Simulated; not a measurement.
# SiC/MoS2/Hf: a contact from a semiconductor to a metal, part 4 of 5

Aim: where the metal's Fermi level sits in the semiconductor's gap in SiC/MoS2/Hf, and what the stack passes. The semiconductor is SiC zinc blende(111), undoped, with its far face capped by hydrogen, and the metal is Hf hcp(0001), with MoS2 3R layers between them (two layers in the relaxed core). After relaxation the nearest pair at the metal is Hf–S at 2.60 Å, along the normal. The common net has a side of 3.097 Å, which strains the semiconductor by +0.0 %, the layer between by -2.3 % and the metal by -3.2 %, against typed lattice constants near PBE's. The first steps treat the bulk crystals alone.

PBE+D3(BJ) DFT, plane waves, PAW files (the session's first sound run).

So far, channels of the lower lead: step 5 (T(E) from the semiconductor into the metal, atomic planes …) 0.0278.

## Step 6: The contact's transmission, atomic planes in the barrier 6, gap between the electrodes 14.17 Å

Level of this step: PBE DFT, plane waves, PAW files; ballistic transmission by layer matching between semi-infinite leads.

System of this step: SiC/MoS2/Hf. The cell holds 33 atoms: 7 C, 7 Si, 4 S, 2 Mo, 12 Hf and 1 H. Its edges and angles: a = 3.097 Å, b = 3.097 Å, c = 72.973 Å, α = 90.0°, β = 90.0°, γ = 120.0°. Regions: left electrode, 14 atoms (7 C and 7 Si); barrier, 6 atoms (4 S and 2 Mo); right electrode, 12 atoms (12 Hf). Vacuum lies along c.

A thicker layer between them.

File input.yaml:

```yaml
crystal:
  lattice:
    - [3.097, 0.0, 0.0]
    - [-1.5485, 2.6820806755, 0.0]
    - [0.0, 0.0, 72.9734459333]
  atoms:
    - { symbol: C, position: [0.66666667, 0.33333333, 0.1109992806] }
    - { symbol: Si, position: [0.0, 0.0, 0.1195315409] }
    - { symbol: C, position: [0.0, 0.0, 0.1453591254] }
    - { symbol: Si, position: [0.33333333, 0.66666667, 0.1538913856] }
    - { symbol: C, position: [0.33333333, 0.66666667, 0.1797189701] }
    - { symbol: Si, position: [0.66666667, 0.33333333, 0.1882512304] }
    - { symbol: C, position: [0.66666667, 0.33333333, 0.2140788149] }
    - { symbol: Si, position: [0.0, 0.0, 0.2226110752] }
    - { symbol: C, position: [0.0, 0.0, 0.2484386597] }
    - { symbol: Si, position: [0.33333333, 0.66666667, 0.25697092] }
    - { symbol: C, position: [0.33333333, 0.66666667, 0.2827985045] }
    - { symbol: Si, position: [0.66666667, 0.33333333, 0.2913307647] }
    - { symbol: C, position: [0.66666667, 0.33333333, 0.3175108473] }
    - { symbol: Si, position: [0.0, 0.0, 0.3253505694] }
    - { symbol: S, position: [0.0, 0.0, 0.3558338784] }
    - { symbol: Mo, position: [0.66666667, 0.33333333, 0.3785200116] }
    - { symbol: S, position: [0.0, 0.0, 0.4003320869] }
    - { symbol: S, position: [0.66666667, 0.33333333, 0.4398830522] }
    - { symbol: Mo, position: [0.33333333, 0.66666667, 0.4615585397] }
    - { symbol: S, position: [0.66666667, 0.33333333, 0.4838361197] }
    - { symbol: Hf, position: [0.66666667, 0.33333333, 0.5194872929] }
    - { symbol: Hf, position: [0.0, 0.0, 0.5540684465] }
    - { symbol: Hf, position: [0.66666667, 0.33333333, 0.5892279761] }
    - { symbol: Hf, position: [0.0, 0.0, 0.624210945] }
    - { symbol: Hf, position: [0.66666667, 0.33333333, 0.6591939138] }
    - { symbol: Hf, position: [0.0, 0.0, 0.6941768827] }
    - { symbol: Hf, position: [0.66666667, 0.33333333, 0.7291598515] }
    - { symbol: Hf, position: [0.0, 0.0, 0.7641428204] }
    - { symbol: Hf, position: [0.66666667, 0.33333333, 0.7991257892] }
    - { symbol: Hf, position: [0.0, 0.0, 0.8341087581] }
    - { symbol: Hf, position: [0.66666667, 0.33333333, 0.8690917269] }
    - { symbol: Hf, position: [0.0, 0.0, 0.9040746958] }
    - { symbol: H, position: [0.66666667, 0.33333333, 0.0959253042] }
kpoints:
  mp_grid: { grid: [12, 12, 1] }
scf:
  occupations: { method: fermi_dirac, width: 0.1 }
  max_iter: 150
hamiltonian:
  xc: pbe
efield:
  axis: 3
  dipole_correction: true
output:
  transmission:
    kmesh: [18, 18]
    e_range: [-2.5, 2.5]
    de: 0.05
    leads: [[5, 7], [26, 28]]
  dos: { projected: true, e_range: [-6, 5], de: 0.05 }
  write_potential: true
  write_density: true
  volumetric_format: npy
```

Started as:

```
> dft run input.yaml --threads 4 --pin off --max-ram 16384MiB --backend cpu --events-out ev --progress --plain --runs-dir out
```

Numbers of over 12 decimals in the logs are rounded to 6 here.

What it wrote:

```text
[...]
Crystal: 33 atoms, lattice volume = 606.147 Å³
Basis set: ecut = 420 eV, 11799 PW (Γ)
Bands: 253, of which v1, the nominal top of the filled ones, is band 211 counted from 1 (210 counted from 0)
Symmetry: 6 space group operations
[...]
k-points: 19 of 144 (time reversal used)
[...]
SCF iter   1: F=—  HF=-208405.927930 eV  |F-HF|=—  |Δ(HF+E_count)|=         —  Δρ=1.20e-2  dr2=2.89e2  ethr=1.77e-3  p=-0.103 e·Å  D=-3.07e-2 V/Å  ΔV_dip=2.24 eV  dr2_dipole=9.31e1  V_vac-E_F(+/−)=4.63/2.51 eV  ⟨swp⟩=7.1  Hψ=20406  notcnv=0  defer=40
[...]
SCF iter  16: F=-208405.121525 eV  HF=-208405.121525 eV  |F-HF|=9.25e-8  |Δ(HF+E_count)|=   8.44e-9  Δρ=1.27e-6  dr2=9.93e-8  ethr=2.38e-11  p=-0.073 e·Å  D=-2.19e-2 V/Å  ΔV_dip=1.60 eV  dr2_dipole=1.59e-9  V_vac-E_F(+/−)=4.26/2.80 eV  ⟨swp⟩=14.0  Hψ=14630  notcnv=0
[...]
SCF 1 converged in 16 iterations: F = -208405.121525 eV  dr2 = 9.93e-8
[...]
transmission: 239 of 2368 steps passed
transmission: 475 of 2368 steps passed
[...]
transmission: 2368 of 2368 steps passed
[...]
SCF converged after 16 iterations
Free energy (F): -208405.121525 eV
[...]
Internal energy: -208404.586558 eV  (E = F + TS)
E sigma→0 (E₀):  -208404.854041 eV
Entropy (-TS):   -0.534967 eV (-16.211 meV/atom)
Fermi energy:    13.049877 eV
Dipole field:    D = -0.021871 V/Å  (p = -0.073263 e·Å, saw-weighted, corrected)
Work function:   Φ+ = 4.2634 eV (in doubt: plateau slope 8.9e-1 eV/Å)   Φ− = 2.8050 eV (in doubt: plateau slope 1.4e-2 eV/Å)
[...]
--- Band table (eV; the first three rows and the last of 19) ---
  k-point 0: bands = [... 207 lower, 13.7692, 13.7692, 13.8232, 14.0055, 14.1170, 14.2271, 14.2271, 14.2320, ... 38 higher]
  k-point 1: bands = [... 207 lower, 13.5703, 13.7253, 13.7521, 13.7596, 13.7937, 13.9585, 13.9925, 14.0415, ... 38 higher]
  k-point 2: bands = [... 207 lower, 13.1607, 13.1969, 13.2576, 13.3533, 13.3808, 13.5323, 13.6800, 13.7276, ... 38 higher]
  k-point 18: bands = [... 207 lower, 12.0807, 12.2661, 12.9703, 12.9756, 13.0208, 13.0211, 13.0746, 13.1101, ... 38 higher]
--- Transmission ---
  basis      : 73 plane waves across, 64 finite elements along
  points     : 37, standing for a mesh of 18 x 18
[...]
channels       : 2.777778e-2 a spin
[...]
slowest decay  : 0.0852 /Å at (0.4444, 0.0556)
[...]
channels       : 5.925926e-1 a spin
[...]
slowest decay  : 0.0214 /Å at (0.1667, 0.0556)
  junction   : crystal 0 to crystal 1, 16.88 to 50.08 Å
    transmission   : 0.000000e0 a spin
[...]
```

Run time: 7.1 min. Hardware: 4 threads of Arm Neoverse V1, shared host; peak memory 5.1 GiB.

This step gave:

* free energy: -208405.1215 eV
* Fermi energy: 13.05 eV
* potential step in the lower lead: 138.7 meV
* potential step in the upper lead: 7.6 meV

One spin. Transmission, zone mean against energy, zero at the Fermi level:

```tsv
energy (eV)	transmission, zone mean
-2.400	0.00196
-2.200	5.8e-5
-2.000	1.8e-5
-1.800	0
-1.600	0
-1.400	0
-1.200	0
-1.000	0
-0.800	0
-0.600	0
-0.400	0
-0.200	0
0.000	0
0.200	0
0.400	0
0.600	4.3e-6
0.800	4.8e-4
1.000	0.00196
1.200	0.00618
1.400	0.00991
1.500	0.0678
1.600	0.0652
1.800	0.0532
1.900	0.143
2.000	0.129
2.200	0.215
2.250	0.297
2.400	0.225
```

One spin. The open channels, zone mean by energy, zero at the Fermi level:

```tsv
energy (eV)	lower lead	upper lead
-2.400	0.917	0.620
-2.200	0.620	0.664
-2.000	0.472	0.478
-1.800	0.324	0.515
-1.600	0.157	0.590
-1.400	0	0.830
-1.200	0	1.16
-1.000	0	1.31
-0.800	0	1.34
-0.600	0	0.861
-0.400	0	0.426
-0.200	0	0.463
0.000	0.0278	0.593
0.200	0.0648	1.02
0.400	0.120	1.27
0.600	0.139	1.35
0.800	0.213	1.27
1.000	0.269	1.18
1.200	0.306	1.10
1.400	0.343	0.821
1.600	0.472	0.812
1.800	0.528	0.997
2.000	0.602	1.15
2.200	0.639	1.11
2.400	0.769	1.09
```

Projected DOS an atom over height of the atomic layer and energy from the Fermi level. Layers: H C Si C Si C Si C Si C Si C Si C Si S Mo S S Mo S Hf Hf Hf Hf Hf Hf Hf Hf Hf Hf Hf Hf; projections on atoms miss part of the total, and the computed bands can run out at the top of the range; a column is the mean of 3 neighbouring layers, the last of those left over.

Ten even steps from '_' (0.00 states/eV) to '@' (1.52 states/eV), each cell a mean:
```
______________::......
______________::::::::
........::::..------++
....::..::..--======++
........::..--------++
________..++**++====**
________..++****####**
________..**####%%%%##
________..**::@@@@@@@@
__________::..##%%%%%%
__________::..**----**
______________%%%%%%%%
____________..**####%%
__..______::==========
..::....__++--**++++++
::==::--__::**++++++++
::--::==..++==--======
::==--==::++++--====--
::------::++++........
::==------++==........
::::::----==--________
::::::::::--++..______
```
Columns: height of the atomic layer (Å) from 7.94 to 63.4 (not evenly spaced); rows upwards: energy from the Fermi level (eV) from -6 to 5.

The semiconductor's channels close between -1.45 and -0.10 eV. In the worse lead the potential repeats within 139 meV, which the program flags as too much for a lead, so a field runs through the lead, as a polar stacking gives, or the lead is short. At one or more of this run's solves the program warned of density in the dipole ramp over its bound, where dipole, forces and levels can be off.

## Step 7: T(E) from the semiconductor into the metal, atomic planes in the barrier 9, gap between the electrodes 20.23 Å

System of this step: SiC/MoS2/Hf. The cell holds 36 atoms: 7 C, 7 Si, 6 S, 3 Mo, 12 Hf and 1 H. Cell: a = 3.097 Å, b = 3.097 Å, c = 79.033 Å, α = 90.0°, β = 90.0°, γ = 120.0°. Regions: left electrode, 14 atoms (7 C and 7 Si); barrier, 9 atoms (6 S and 3 Mo); right electrode, 12 atoms (12 Hf). Vacuum lies along c.

A thicker layer between them.

File input.yaml:

```yaml
crystal:
  lattice:
    - [3.097, 0.0, 0.0]
    - [-1.5485, 2.6820806755, 0.0]
    - [0.0, 0.0, 79.0330534692]
  atoms:
    - { symbol: C, position: [0.66666667, 0.33333333, 0.1024887644] }
    - { symbol: Si, position: [0.0, 0.0, 0.1103668409] }
    - { symbol: C, position: [0.0, 0.0, 0.1342141776] }
    - { symbol: Si, position: [0.33333333, 0.66666667, 0.142092254] }
    - { symbol: C, position: [0.33333333, 0.66666667, 0.1659395908] }
    - { symbol: Si, position: [0.66666667, 0.33333333, 0.1738176672] }
    - { symbol: C, position: [0.66666667, 0.33333333, 0.1976650039] }
    - { symbol: Si, position: [0.0, 0.0, 0.2055430804] }
    - { symbol: C, position: [0.0, 0.0, 0.2293904171] }
    - { symbol: Si, position: [0.33333333, 0.66666667, 0.2372684935] }
    - { symbol: C, position: [0.33333333, 0.66666667, 0.2611158303] }
    - { symbol: Si, position: [0.66666667, 0.33333333, 0.2689939067] }
    - { symbol: C, position: [0.66666667, 0.33333333, 0.2931667148] }
    - { symbol: Si, position: [0.0, 0.0, 0.3004053512] }
    - { symbol: S, position: [0.0, 0.0, 0.3285514496] }
    - { symbol: Mo, position: [0.66666667, 0.33333333, 0.3494981959] }
    - { symbol: S, position: [0.0, 0.0, 0.3696378998] }
    - { symbol: S, position: [0.66666667, 0.33333333, 0.4061564208] }
    - { symbol: Mo, position: [0.33333333, 0.66666667, 0.4261700094] }
    - { symbol: S, position: [0.66666667, 0.33333333, 0.4463097133] }
    - { symbol: S, position: [0.33333333, 0.66666667, 0.4828282343] }
    - { symbol: Mo, position: [0.0, 0.0, 0.5028418229] }
    - { symbol: S, position: [0.33333333, 0.66666667, 0.5234113404] }
    - { symbol: Hf, position: [0.33333333, 0.66666667, 0.5563290735] }
    - { symbol: Hf, position: [0.66666667, 0.33333333, 0.5882588274] }
    - { symbol: Hf, position: [0.33333333, 0.66666667, 0.6207226121] }
    - { symbol: Hf, position: [0.66666667, 0.33333333, 0.6530233733] }
    - { symbol: Hf, position: [0.33333333, 0.66666667, 0.6853241345] }
    - { symbol: Hf, position: [0.66666667, 0.33333333, 0.7176248957] }
    - { symbol: Hf, position: [0.33333333, 0.66666667, 0.7499256569] }
    - { symbol: Hf, position: [0.66666667, 0.33333333, 0.7822264181] }
    - { symbol: Hf, position: [0.33333333, 0.66666667, 0.8145271793] }
    - { symbol: Hf, position: [0.66666667, 0.33333333, 0.8468279404] }
    - { symbol: Hf, position: [0.33333333, 0.66666667, 0.8791287016] }
    - { symbol: Hf, position: [0.66666667, 0.33333333, 0.9114294628] }
    - { symbol: H, position: [0.66666667, 0.33333333, 0.0885705372] }
kpoints:
  mp_grid: { grid: [12, 12, 1] }
scf:
  occupations: { method: fermi_dirac, width: 0.1 }
  max_iter: 150
hamiltonian:
  xc: pbe
efield:
  axis: 3
  dipole_correction: true
output:
  transmission:
    kmesh: [18, 18]
    e_range: [-2.5, 2.5]
    de: 0.05
    leads: [[5, 7], [29, 31]]
  dos: { projected: true, e_range: [-6, 5], de: 0.05 }
  write_potential: true
  write_density: true
  volumetric_format: npy
```

What it wrote:

```text
[...]
Crystal: 36 atoms, lattice volume = 656.480 Å³
Basis set: ecut = 420 eV, 12757 PW (Γ)
Bands: 269, of which v1, the nominal top of the filled ones, is band 224 counted from 1 (223 counted from 0)
Symmetry: 6 space group operations
[...]
k-points: 19 of 144 (time reversal used)
[...]
points     : 37, standing for a mesh of 18 x 18
[...]
channels       : 2.777778e-2 a spin
[...]
slowest decay  : 0.0859 /Å at (0.4444, 0.0556)
[...]
channels       : 5.925926e-1 a spin
[...]
slowest decay  : 0.0214 /Å at (0.1667, 0.0556)
  junction   : crystal 0 to crystal 1, 16.88 to 56.14 Å
    transmission   : 0.000000e0 a spin
[...]
[key lines of the parts left out:]
SCF converged after 18 iterations
Free energy (F): -215167.784121 eV
Fermi energy:    12.988343 eV
Dipole field:    D = -0.019490 V/Å  (p = -0.070707 e·Å, saw-weighted, corrected)
Work function:   Φ+ = 4.0890 eV (in doubt: plateau slope 1.7e0 eV/Å)   Φ− = 2.8193 eV (in doubt: plateau slope 3.0e-2 eV/Å)
```

Wall time 9.3 min (4 threads); peak memory 5.7 GiB; 36 min of CPU time.

The semiconductor's channels close between -1.45 and -0.10 eV. In the worse lead the potential repeats within 140 meV, which the program flags as too much for a lead, so a field runs through the lead, as a polar stacking gives, or the lead is short. At one or more of this run's solves the program warned of density in the dipole ramp over its bound, where dipole, forces and levels can be off.

## Step 8: Comparing the runs

Times are for 4 threads of Arm Neoverse V1, shared host. The runs compared:

```tsv
no.	gap between the electrodes (Å)	potential step in the lower lead (meV)	time	memory (GiB)
1	8.11	143.4	5.4 min	4.5
2	14.17	138.7	7.1 min	5.1
3	20.23	139.8	9.3 min	5.7
```

The runs together. Transmission, zone mean against energy, zero at the Fermi level:

```tsv
energy (eV)	8.11	14.17	20.23
-2.400	0.0134	0.00196	0.0174
-2.200	2.2e-4	5.8e-5	2.4e-4
-2.000	6.3e-5	1.8e-5	3.5e-5
-1.800	0	0	0
-1.600	0	0	0
-1.400	0	0	0
-1.200	0	0	0
-1.000	0	0	0
-0.800	0	0	0
-0.600	0	0	0
-0.400	0	0	0
-0.200	0	0	0
0.000	0	0	0
0.200	0	0	0
0.400	0	0	0
0.600	0.00117	4.3e-6	1.0e-7
0.800	0.0125	4.8e-4	7.8e-6
1.000	0.0638	0.00196	5.8e-4
1.150	0.0752	0.0111	0.00261
1.200	0.0712	0.00618	0.00906
1.400	0.0313	0.00991	0.00436
1.600	0.0723	0.0652	0.0189
1.650	0.0836	0.0445	0.0703
1.800	0.132	0.0532	0.0505
2.000	0.233	0.129	0.0946
2.050	0.308	0.0923	0.141
2.200	0.280	0.215	0.172
2.250	0.263	0.297	0.156
2.300	0.238	0.264	0.229
2.400	0.210	0.225	0.177
```

(Continued in part 5 of 5.)

[Logs are printed without paths, hosts, clocks, repeated set-up lines and the standing remarks that a program may print on its own settings, such as how far it seeks lower states.]

[Hosts, paths, dates, database ids (printed as entryN), source tags and the programs' standing remarks are cut or masked in the printed files.]
